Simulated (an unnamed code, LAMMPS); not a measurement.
# A ladder of settings on aqueous K+ and SO4 2-, 3.7 mol of salt per kg of water at 280 K (156 atoms), part 2 of 4

Aim: see how far forces, energy, pressure and gap of aqueous K+ and SO4 2-, 3.7 mol of salt per kg of water at 280 K (156 atoms) move when the settings change, and what each change costs. A setting counts as converged where the r.m.s. difference of forces stays under 1 % of the r.m.s. force.

unnamed code; Kohn-Sham DFT, PBE+D3(BJ), PAW (set soft_2), plane waves.

The cell: 57 O, 3 S, 90 H and 6 K. The network of contacts between molecules at the start is that of the classical potential that made the cell. The concentration wasn't checked against solubility and may exceed it. The density was typed from a rule of thumb and may lie off the real one at this temperature. Only the Γ point is sampled in the main run, in a cell whose shortest periodic width is 12 Å.

So far. Step 4 (K-mesh 2×2×2): Forces differ from the reference by 0.77 meV/Å r.m.s., 0.10 % of their size, well within a tolerance of 1 %; the energy by -0.26 meV/atom. It took 2.2 min and 9 cycles; the reference's time can't be set against it, since the two runs asked for unlike analyses.

## (5) Functional r2SCAN+D3(BJ) (500 eV)

The meta-GGA r2SCAN uses the kinetic energy density as well as the density and its gradient. Besides, the parameters of the dispersion term change with the functional and the cutoff goes from 420 to 500 eV.

This step: Kohn-Sham DFT, r2SCAN+D3(BJ), PAW (set soft_2), plane waves (unnamed code).

Input file input.yaml:

```yaml
crystal:
  lattice:
    - [11.51024, 0.0, 0.0]
    - [0.0, 11.51024, 0.0]
    - [0.0, 0.0, 11.51024]
  atoms:
    [... the 156 atom lines of step 3 ...]
kpoints:
  mp_grid: { grid: [1, 1, 1] }
hamiltonian:
  xc: r2scan
  dispersion: d3bj
scf:
  occupations: { method: fixed }
output:
  forces: true
  stress: true
  populations: true
  dos:
    method: { smearing: { sigma: 0.1 } }
    de: 0.1
    projected: { site_lists: { H: [H], K: [K], O: [O], S: [S] } }
  eigenvalues: true
```

Started as:

```sh
$ dft run input.yaml --threads 8 --pin off --max-ram 15872MiB --backend cpu --events-out ev --progress --plain --runs-dir out
```

Numbers of over 12 decimals in the logs are rounded to 6 here.

Log:

```text
Warning: the engine holds no damping parameters fitted to this dispersion correction and functional, so the run takes those fitted to r2scan beside the three-body term, which d3bj leaves out (hamiltonian.dispersion, under Limitations)
[...]
Crystal: 156 atoms, lattice volume = 1524.941 Å³
Basis set: ecut = 500 eV, 38641 PW (Γ), exchange–correlation on 360×360×360 points (64 copies of the dense FFT grid, shifted against one another)
Bands: 408, of which v1, the nominal top of the filled ones, is band 252 counted from 1 (251 counted from 0)
Symmetry: 1 space group operations
[...]
k-points: 1
[...]
SCF iter   1: F=—  HF=-45843.232473 eV  |F-HF|=—  |Δ(HF+E_count)|=         —  Δρ=6.57e-3  dr2=6.07e-1  dr2_τ=8.07e0  ethr=1.77e-3  ⟨swp⟩=5.0  Hψ=1590  notcnv=0  defer=154
[...]
SCF iter   8: F=—  HF=-45841.675697 eV  |F-HF|=—  |Δ(HF+E_count)|=   3.50e-6  Δρ=8.54e-6  dr2=8.68e-7  dr2_τ=1.31e-7  ethr=5.83e-10  ⟨swp⟩=2.0  Hψ=505  notcnv=0  defer=149
SCF iter   9: F=-45841.675697 eV  HF=-45841.675697 eV  |F-HF|=7.84e-8  |Δ(HF+E_count)|=   2.03e-7  Δρ=1.54e-6  dr2=3.63e-8  dr2_τ=3.35e-9  ethr=1.98e-11  ⟨swp⟩=16.0  Hψ=3300  notcnv=0
SCF 1 converged in 9 iterations: F = -45841.675697 eV  dr2 = 3.63e-8
[...]
SCF converged after 9 iterations
Free energy (F): -45841.675697 eV
[...]
Internal energy: -45841.675697 eV  (E = F + TS)
E sigma→0 (E₀):  -45841.675697 eV
Fermi energy:    -0.954246 eV
[...]
Σ components = -45841.675697   (vs F -45841.675697, Δ=0.00e0)
--- Forces (eV/Å), atoms counted from 1 ---
  atom   1  O      0.39069992     0.19221697    -0.58041550
  atom   2  S      0.31812317     1.42260978    -1.56424093
  atom   3  O     -2.12141547     0.69564177     1.01279332
  atom   4  O      0.10403959    -2.06068547     0.71851442
[...]
atom 156  K      0.34330866    -0.17368829    -0.86611961
  max |Σ_I F_I| component: 1.51e-4 eV/Å
--- Stress (GPa, compression-positive) ---
       -1.307368      -0.183135      -0.100880
       -0.183133      -0.852489      -0.337047
       -0.100881      -0.337045      -0.665538
  P = ⅓ Tr σ = -0.9418 GPa (-9.418 kbar)
--- Band table (eV) ---
[...]
--- Löwdin populations: 156 sites ---
  site symbol       q [e]
     0      O      6.8168
     1      S      3.3848
     2      O      6.8356
[...]
155      K      8.1392
  spilling = 0.011393 (of n_electrons = 504.000000)
```

Run time: 35 s. Hardware: 8 threads of Arm Neoverse V1, shared host; peak memory 4.5 GiB; 4.5 min of CPU time.

Notices of the run: dispersion damping borrowed.

Forces differ from the reference by 272 meV/Å r.m.s., 36 % of their size; the pressure by -2.4 GPa and the gap by +0.60 eV. It took 35 s and 9 cycles; the reference's time can't be set against it, since the two runs asked for unlike analyses.

## (6) Charge -1 (smearing 0.025 eV, spin polarised)

One electron is added with the atoms held, which probes the frontier levels; spin is allowed. Besides, the occupations change to fermi-dirac smearing of 0.025 eV.

This step: Kohn-Sham DFT, PBE+D3(BJ), PAW (set soft_2), plane waves (unnamed code).

input.yaml, the sections that differ from step 5:

```yaml
total_charge: -1
hamiltonian:
  xc: pbe
  dispersion: d3bj
scf:
  occupations: { method: fermi_dirac, width: 0.025 }
  lower_state_search: "off"
output:
  forces: true
  stress: true
  populations: intrinsic
  dos:
    method: { smearing: { sigma: 0.1 } }
    de: 0.1
    projected: { site_lists: { H: [H], K: [K], O: [O], S: [S] } }
  eigenvalues: true
  write_density: true
  write_potential: true
  volumetric_format: npy
magnetization:
  spin_polarized: true
# crystal, kpoints: as in step 5
```

Log:

```text
[...]
Crystal: 156 atoms, lattice volume = 1524.941 Å³
Basis set: ecut = 420 eV, 29711 PW (Γ), exchange–correlation on 160×160×160 points (8 copies of the dense FFT grid, shifted against one another)
Bands: 409, of which v1, the nominal top of the filled ones, is band 253 counted from 1 (252 counted from 0)
Symmetry: 1 space group operations
[...]
k-points: 1
[...]
SCF iter   1: F=—  HF=-45787.730720 eV  |F-HF|=—  |Δ(HF+E_count)|=         —  Δρ=5.12e-2 (↑5.12e-2 ↓5.12e-2)  dr2=1.68e2  dr2_m=0.00e0  M=0.000 μB ∫|m|=0.000 μB  β_m=0.30  ethr=3.10e-3  ⟨swp⟩=6.0  Hψ=1956  notcnv=0  defer=122
[...]
spin=Collinear: Resta preconditioning applied to the charge; magnetization (m = ρ↑ − ρ↓) channel mixes plain (no charge-response kernel on spin).
SCF iter   2: F=—  HF=-45748.802262 eV  |F-HF|=—  |Δ(HF+E_count)|=    3.89e1  Δρ=2.71e-2 (↑2.71e-2 ↓2.71e-2)  dr2=5.01e1  dr2_m=0.00e0  M=0.000 μB ∫|m|=0.000 μB  β_m=0.44  ethr=3.10e-3  ⟨swp⟩=3.0  Hψ=734  notcnv=0  defer=151
SCF iter   3: F=—  HF=-45734.133670 eV  |F-HF|=—  |Δ(HF+E_count)|=    1.47e1  Δρ=1.07e-2 (↑1.07e-2 ↓1.07e-2)  dr2=6.01e0  dr2_m=0.00e0  M=0.000 μB ∫|m|=0.000 μB  β_m=0.61  ethr=3.10e-3  ⟨swp⟩=3.0  Hψ=736  notcnv=0  defer=150
[...]
SCF iter  13: F=—  HF=-45732.560762 eV  |F-HF|=—  |Δ(HF+E_count)|=   8.73e-7  Δρ=2.31e-6 (↑2.31e-6 ↓2.31e-6)  dr2=2.51e-7  dr2_m=0.00e0  M=0.000 μB ∫|m|=0.000 μB  β_m=0.71  ethr=1.74e-10  ⟨swp⟩=3.0  Hψ=503  notcnv=0  defer=150
SCF iter  14: F=-45732.560762 eV  HF=-45732.560762 eV  |F-HF|=1.30e-8  |Δ(HF+E_count)|=   1.26e-8  Δρ=4.68e-7 (↑4.68e-7 ↓4.68e-7)  dr2=1.37e-8  dr2_m=0.00e0  M=0.000 μB ∫|m|=0.000 μB  ethr=1.98e-11  ⟨swp⟩=20.0  Hψ=3604  notcnv=0
SCF 1 converged in 14 iterations: F = -45732.560762 eV  dr2 = 1.37e-8
[...]
SCF converged after 14 iterations
Magnetization: 0.0000 μB (252.5000 up, 252.5000 down)
Absolute magnetization: 0.0000 μB (∫|ρ↑−ρ↓|)
[...]
Per-site moments (μB) at R_I (Å): [(0.0, 0.599653), (0.0, 0.589292), (0.0, 0.589292), (0.0, 0.594784), (0.0, 0.595470), (0.0, 0.594799), (0.0, 0.585908), (0.0, 0.585908), [...]
Free energy (F): -45732.560762 eV
[...]
Internal energy: -45732.526104 eV  (E = F + TS)
E sigma→0 (E₀):  -45732.543433 eV
Entropy (-TS):   -0.034657 eV (-0.222 meV/atom)
Fermi energy:    3.868659 eV
[...]
Σ components = -45732.560762   (vs F -45732.560762, Δ=0.00e0)
--- Forces (eV/Å), atoms counted from 1 ---
  atom   1  O      0.49052088     0.43121587    -1.28195492
  atom   2  S      0.21536507     1.49213204    -1.49284771
  atom   3  O     -2.83149684     0.73390735     1.19190093
  atom   4  O      0.38957629    -2.88902841     0.67544059
[...]
atom 156  K      0.36237234    -0.13582404    -0.90749486
  max |Σ_I F_I| component: 6.40e-5 eV/Å
--- Stress (GPa, compression-positive) ---
        1.382751      -0.058446      -0.071803
       -0.058446       1.621970      -0.284236
       -0.071803      -0.284236       1.913175
  P = ⅓ Tr σ = 1.6393 GPa (16.393 kbar)
--- Band table (eV) ---
[...]
--- intrinsic populations: 156 sites ---
  site symbol       q [e]    m [muB]
     0      O      6.9350     0.0000
     1      S      3.4837     0.0000
     2      O      6.9669     0.0000
[...]
155      K      8.1878     0.0000
  spilling = 0.000000 (of n_electrons = 505.000000)
```

Run time: 21 s. Hardware: 8 threads; peak memory 3.2 GiB; 2.6 min of CPU time.

The program notes that spin was on with no starting moments.

Keys that differ from the reference: magnetization.spin_polarized = true, scf.lower_state_search = "off", scf.occupations.method = "fermi_dirac", scf.occupations.width = 0.025 and total_charge = -1.

Forces differ from the reference by 43 meV/Å r.m.s., 5.7 % of their size. It took 1.4 times the reference's time (shared host, so rough). The charged cell sits on a uniform background, and 2 levels, counted over both spins, are partly filled, with a moment of 0.00 μB; smearing, self-interaction or a start without moments can each leave the charge so.

The run gave:

| Item | Value |
| --- | --- |
| free energy | -45732.5608 eV |
| free energy per atom | -293.1574 eV/atom |
| SCF cycles | 14 |
| pressure | 1.639 GPa |
| r.m.s. force component | 0.7412 eV/Å |
| longest force | 5.742 eV/Å |
| Fermi energy | 3.869 eV |
| levels partly filled by over 2 per cent | 2 |

Length of the force by element and coordination:

| element | coordination | atoms | mean length of the force (eV/Å) | spread | least | most |
| --- | --- | --- | --- | --- | --- | --- |
| H | all | 90 | 0.905 | 0.289 | 0.147 | 1.48 |
| K | all | 6 | 0.717 | 0.280 | 0.365 | 1.07 |
| K | 7 | 3 | 0.592 | 0.280 | 0.365 | 0.987 |
| K | 8 | 1 | 0.554 | 0 | 0.554 | 0.554 |
| K | 9 | 2 | 0.986 | 0.0865 | 0.9 | 1.07 |
| O | all | 57 | 1.18 | 1.20 | 0.193 | 5.74 |
| O | 1 | 4 | 3.81 | 0.700 | 2.62 | 4.39 |
| O | 2 | 19 | 1.30 | 1.34 | 0.193 | 5.74 |
| O | 3 | 29 | 0.713 | 0.469 | 0.280 | 2.59 |
| O | 4 | 5 | 1.32 | 0.974 | 0.520 | 3.16 |
| S | all | 3 | 1.96 | 0.186 | 1.70 | 2.12 |

Intrinsic-atomic-orbital charges by element and coordination:

| element | coordination | atoms | mean charge (e) | spread | least | most |
| --- | --- | --- | --- | --- | --- | --- |
| H | all | 90 | 0.369 | 0.0087 | 0.348 | 0.387 |
| K | all | 6 | 0.789 | 0.016 | 0.760 | 0.812 |
| K | 7 | 3 | 0.788 | 0.0214 | 0.760 | 0.812 |
| K | 8 | 1 | 0.785 | 0 | 0.785 | 0.785 |
| K | 9 | 2 | 0.793 | 0.0072 | 0.786 | 0.800 |
| O | all | 57 | -0.817 | 0.0628 | -0.978 | -0.723 |
| O | 1 | 4 | -0.886 | 0.0196 | -0.910 | -0.858 |
| O | 2 | 19 | -0.815 | 0.0763 | -0.978 | -0.723 |
| O | 3 | 29 | -0.806 | 0.047 | -0.960 | -0.758 |
| O | 4 | 5 | -0.834 | 0.0698 | -0.967 | -0.769 |
| S | all | 3 | 2.53 | 0.0175 | 2.52 | 2.56 |

States in the cell by windows of 1 eV, zero at the Fermi level; the larger projections on atomic orbitals stand beside the total:

| from (eV) | to (eV) | total up | total down | O p | H s | O s | K p |
| --- | --- | --- | --- | --- | --- | --- | --- |
| -18 | -17 | 0.0 | 0.0 | 0.0 | 0.0 | 0.0 | 0.0 |
| -17 | -16 | 1.3 | 1.3 | 0.0 | 0.0 | 0.0 | 2.5 |
| -16 | -15 | 15.9 | 15.9 | 0.5 | 0.1 | 0.1 | 31.0 |
| -15 | -14 | 1.1 | 1.1 | 0.3 | 0.1 | 0.2 | 1.6 |
| -14 | -13 | 2.7 | 2.7 | 2.5 | 0.7 | 1.6 | 0.1 |
| -13 | -12 | 6.8 | 6.8 | 8.7 | 3.2 | 0.6 | 0.1 |
| -12 | -11 | 23.4 | 23.4 | 31.7 | 12.5 | 1.1 | 0.1 |
| -11 | -10 | 20.1 | 20.1 | 27.7 | 9.2 | 1.7 | 0.1 |
| -10 | -9 | 3.8 | 3.8 | 5.2 | 1.0 | 0.7 | 0.0 |
| -9 | -8 | 16.2 | 16.2 | 26.3 | 2.5 | 2.5 | 0.1 |
| -8 | -7 | 24.9 | 24.9 | 42.3 | 2.6 | 3.5 | 0.1 |
| -7 | -6 | 21.1 | 21.1 | 38.2 | 0.9 | 1.9 | 0.1 |
| -6 | -5 | 37.8 | 37.8 | 73.9 | 0.3 | 0.3 | 0.1 |
| -5 | -4 | 14.0 | 14.0 | 27.6 | 0.1 | 0.1 | 0.0 |
| -4 | -1 | 0.0 | 0.0 | 0.0 | 0.0 | 0.0 | 0.0 |
| -1 | 0 | 0.4 | 0.4 | 0.0 | 0.3 | 0.2 | 0.0 |
| 0 | 1 | 0.6 | 0.6 | 0.0 | 0.5 | 0.3 | 0.0 |
| 1 | 2 | 5.9 | 5.9 | 1.0 | 5.4 | 2.0 | 0.0 |
| 2 | 3 | 10.2 | 10.2 | 1.9 | 9.1 | 2.5 | 0.0 |
| 3 | 4 | 14.4 | 14.4 | 2.7 | 9.3 | 2.4 | 0.0 |
| 4 | 5 | 24.2 | 24.2 | 4.6 | 10.9 | 2.3 | 0.0 |

Between -26 and -18 eV lie 108 more states.

The levels nearest the highest filled one (over half full), pooled over k-points and spins:

| level less the highest filled one (eV) | occupation |
| --- | --- |
| -0.210 | 1 |
| -0.210 | 1 |
| -0.0819 | 1 |
| -0.0819 | 1 |
| 0 | 1 |
| 0 | 1 |
| 4.40 | 0.5 |
| 4.40 | 0.5 |
| 5.54 | 0 |
| 5.54 | 0 |
| 5.86 | 0 |
| 5.86 | 0 |

Electrostatic potential energy in the ac plane at fractional y = 0.371, with atoms of S and O and H within 0.2 Å of it. With pseudopotentials it is smooth inside the atoms' cores, unlike the true potential.

Ten even steps from '_' (-39 eV) to '@' (7 eV), each cell a mean:
```
%%%%@@@@@@@@@@@@@@@@%%**####**++::--##@@%%%%%%##**..::%%@@@@@@@@
**%%@@@@@@@@@@@@@@@@**==**%%######%%@@@@@@@@@@@@%%####%%%%%%%%##
**%%@@@@@@@@@@@@@@@@@@%%%%@@%%%%%%@@@@@@@@@@@@@@@@@@@@%%**==----
--##@@@@@@@@@@@@@@@@@@@@@@@@@@@@@@@@@@@@@@@@@@@@@@@@@@##--______
::**%%@@@@@@@@@@@@@@@@@@@@@@@@@@@@@@@@@@@@@@@@@@@@@@@@##--______
____==%%@@@@@@@@@@@@@@%%****##%%@@@@@@@@@@@@@@@@@@@@@@%%##==::::
..__==@@@@@@@@@@@@@@@@==____==%%@@@@@@@@@@@@@@@@%%%%@@@@%%%%%%**
####%%@@@@@@@@@@@@@@@@==____==@@@@@@@@@@@@%%==::==%%@@@@@@@@@@%%
++%%@@@@@@@@@@@@@@@@@@@@####@@@@@@@@@@@@@@##..__..##@@@@@@@@%%**
==%%@@@@@@@@@@@@@@@@@@@@@@@@@@@@@@@@@@@@@@@@++--**@@@@@@%%%%**--
::%%@@@@@@@@@@%%%%@@@@@@@@@@@@@@@@@@@@@@@@@@@@@@@@@@@@++::--____
--%%%%**++**==--==##@@@@@@@@@@@@@@@@@@@@@@@@@@@@@@@@@@**----____
@@@@%%**==++::::++%%@@@@@@@@@@@@@@@@@@@@@@@@@@@@@@@@@@@@@@@@%%##
@@@@@@@@@@%%##%%@@@@@@@@##==**@@@@@@@@@@@@@@@@@@@@@@@@@@@@@@@@@@
@@@@@@@@@@@@@@@@@@@@@@@@**..==%%@@@@@@@@@@@@@@@@@@@@@@@@@@@@@@@@
@@@@@@@@@@@@@@@@@@@@@@@@%%++++%%@@@@@@@@@@@@@@%%####%%@@@@@@@@@@
@@@@@@@@@@@@@@@@@@@@@@@@%%##%%@@@@@@@@@@@@@@@@%%####@@@@@@@@@@@@
@@@@@@@@@@@@@@@@@@@@@@@@####@@@@@@@@@@@@@@@@@@@@@@@@@@@@@@@@@@@@
@@@@@@@@@@@@%%%%##++##@@@@@@@@@@@@@@@@@@@@@@@@@@@@@@@@@@@@@@@@@@
%%@@@@@@@@@@##==..__..##@@@@@@@@@@@@@@@@@@@@@@@@@@%%%%@@@@@@@@%%
%%####@@@@@@%%##--__..##@@@@@@@@@@@@@@@@@@@@@@@@@@@@%%@@@@@@@@@@
%%####@@@@@@@@@@%%++..**@@@@@@@@@@@@@@@@@@@@@@####%%@@@@@@@@@@@@
**++##@@@@@@@@@@@@##==##%%@@%%**::::**%%%%++==..__==@@@@@@@@@@@@
##**%%@@@@@@@@@@@@@@@@@@@@%%##--____--%%**__::____::**%%@@@@@@@@
```
Columns run along a (11.5 Å; values clipped at the 3rd and 97th percentile), rows up along c (11.5 Å). Atoms in or near the plane, at fractional coordinates: S at (0.95, 0.82), O at (0.53, 0.02), O at (0.29, 0.17), H at (0.32, 0.08), O at (0.40, 0.70), H at (0.42, 0.40), H at (0.67, 0.02), H at (0.80, 0.98), O at (0.97, 0.53), H at (0.88, 0.53).

Valence density in the ac plane at fractional y = 0.371, with atoms of S and O and H within 0.2 Å of it. It is the smooth field of the valence electrons, not physical close to the nuclei.

Values in e/Å³, 13 rows by 16 columns, each cell a mean:
```
0.7 0.2 0.0 0.0 0.2 1.3 0.9 0.7 1.6 0.4 0.1 0.4 0.8 0.4 0.2 0.4
0.8 0.2 0.0 0.1 0.1 0.5 0.3 0.2 0.1 0.0 0.0 0.0 0.1 0.4 0.9 1.0
1.8 0.5 0.1 0.1 0.1 0.2 0.3 0.2 0.1 0.0 0.0 0.0 0.0 0.3 0.8 1.1
3.6 1.1 0.1 0.0 0.1 1.2 4.3 1.2 0.1 0.0 0.1 0.5 0.3 0.1 0.2 0.9
0.5 0.1 0.0 0.0 0.0 0.6 2.1 0.5 0.0 0.0 0.5 3.9 2.0 0.1 0.1 0.4
1.3 0.1 0.1 0.3 0.2 0.1 0.1 0.0 0.0 0.0 0.1 0.8 0.5 0.2 1.1 3.7
0.9 0.3 1.1 2.4 0.9 0.1 0.1 0.0 0.0 0.0 0.0 0.0 0.0 0.1 0.9 2.8
0.0 0.1 0.3 0.6 0.2 0.1 0.8 0.6 0.1 0.0 0.0 0.1 0.0 0.0 0.0 0.1
0.0 0.0 0.0 0.0 0.0 0.1 0.9 1.0 0.1 0.0 0.1 0.2 0.3 0.1 0.0 0.0
0.0 0.0 0.0 0.1 0.2 0.2 0.3 0.2 0.0 0.0 0.0 0.1 0.1 0.2 0.1 0.0
0.3 0.3 0.1 0.8 3.7 2.2 0.1 0.0 0.0 0.0 0.0 0.0 0.1 0.2 0.1 0.1
0.7 0.8 0.1 0.3 1.6 1.3 0.1 0.1 0.4 0.1 0.1 0.5 0.7 0.1 0.0 0.1
0.5 0.2 0.0 0.0 0.1 0.3 0.2 1.1 4.7 1.3 0.7 3.0 3.4 0.4 0.0 0.1
```
Columns run along a (11.5 Å), rows up along c (11.5 Å). Atoms in or near the plane, at fractional coordinates: S at (0.95, 0.82), O at (0.53, 0.02), O at (0.29, 0.17), H at (0.32, 0.08), O at (0.40, 0.70), H at (0.42, 0.40), H at (0.67, 0.02), H at (0.80, 0.98), O at (0.97, 0.53), H at (0.88, 0.53).

## (7) Functional PBEsol+D3(BJ)

PBEsol restores the gradient expansion of exchange for slowly varying densities and usually gives shorter bonds in solids than PBE. Besides, the parameters of the dispersion term change with the functional.

This step: Kohn-Sham DFT, PBEsol+D3(BJ), PAW (set soft_2), plane waves (unnamed code).

input.yaml, the sections that differ from step 6:

```yaml
hamiltonian:
  xc: pbesol
  dispersion: d3bj
scf:
  occupations: { method: fixed }
output:
  forces: true
  stress: true
  populations: true
  dos:
    method: { smearing: { sigma: 0.1 } }
    de: 0.1
    projected: { site_lists: { H: [H], K: [K], O: [O], S: [S] } }
  eigenvalues: true
# crystal, kpoints: as in step 6
# total_charge: removed
# magnetization: removed
```

Log:

```text
[...]
Crystal: 156 atoms, lattice volume = 1524.941 Å³
Basis set: ecut = 420 eV, 29711 PW (Γ), exchange–correlation on 160×160×160 points (8 copies of the dense FFT grid, shifted against one another)
Bands: 408, of which v1, the nominal top of the filled ones, is band 252 counted from 1 (251 counted from 0)
Symmetry: 1 space group operations
[...]
k-points: 1
[...]
SCF iter   1: F=—  HF=-45160.636196 eV  |F-HF|=—  |Δ(HF+E_count)|=         —  Δρ=7.15e-3  dr2=5.57e-1  ethr=1.77e-3  ⟨swp⟩=4.0  Hψ=1577  notcnv=0  defer=154
[...]
SCF iter   8: F=—  HF=-45160.442547 eV  |F-HF|=—  |Δ(HF+E_count)|=   2.57e-6  Δρ=6.59e-6  dr2=5.65e-7  ethr=7.10e-10  ⟨swp⟩=2.0  Hψ=505  notcnv=0  defer=149
SCF iter   9: F=-45160.442548 eV  HF=-45160.442548 eV  |F-HF|=1.03e-7  |Δ(HF+E_count)|=   5.48e-7  Δρ=1.61e-6  dr2=4.95e-8  ethr=1.98e-11  ⟨swp⟩=19.0  Hψ=2874  notcnv=0
SCF 1 converged in 9 iterations: F = -45160.442548 eV  dr2 = 4.95e-8
[...]
SCF converged after 9 iterations
Free energy (F): -45160.442548 eV
[...]
Internal energy: -45160.442548 eV  (E = F + TS)
E sigma→0 (E₀):  -45160.442548 eV
Fermi energy:    -0.482488 eV
[...]
Σ components = -45160.442548   (vs F -45160.442548, Δ=0.00e0)
--- Forces (eV/Å), atoms counted from 1 ---
  atom   1  O      0.49922886     0.35769425    -1.10939617
  atom   2  S      0.32390648     1.44223166    -1.46473224
  atom   3  O     -2.65253141     0.73099335     1.15946956
  atom   4  O      0.30910535    -2.65248197     0.68163779
[...]
atom 156  K      0.30150012    -0.16709403    -0.76589542
  max |Σ_I F_I| component: 6.34e-5 eV/Å
--- Stress (GPa, compression-positive) ---
        0.285868      -0.082504      -0.063327
       -0.082504       0.507042      -0.296569
       -0.063327      -0.296568       0.901456
  P = ⅓ Tr σ = 0.5648 GPa (5.648 kbar)
--- Band table (eV) ---
[...]
--- Löwdin populations: 156 sites ---
  site symbol       q [e]
     0      O      6.7831
     1      S      3.4537
     2      O      6.8036
[...]
155      K      8.1526
  spilling = 0.011552 (of n_electrons = 504.000000)
```

Wall time 14 s (8 threads); peak memory 2.1 GiB.

Forces differ from the reference by 111 meV/Å r.m.s., 15 % of their size; the pressure by -0.86 GPa and the gap by -0.057 eV.

(Continued in part 3 of 4.)

[Logs are printed without paths, hosts, clocks, repeated set-up lines and the standing remarks that a program may print on its own settings, such as how far it seeks lower states.]

[Hosts, paths, dates, database ids (printed as entryN), source tags and the programs' standing remarks are cut or masked in the printed files.]
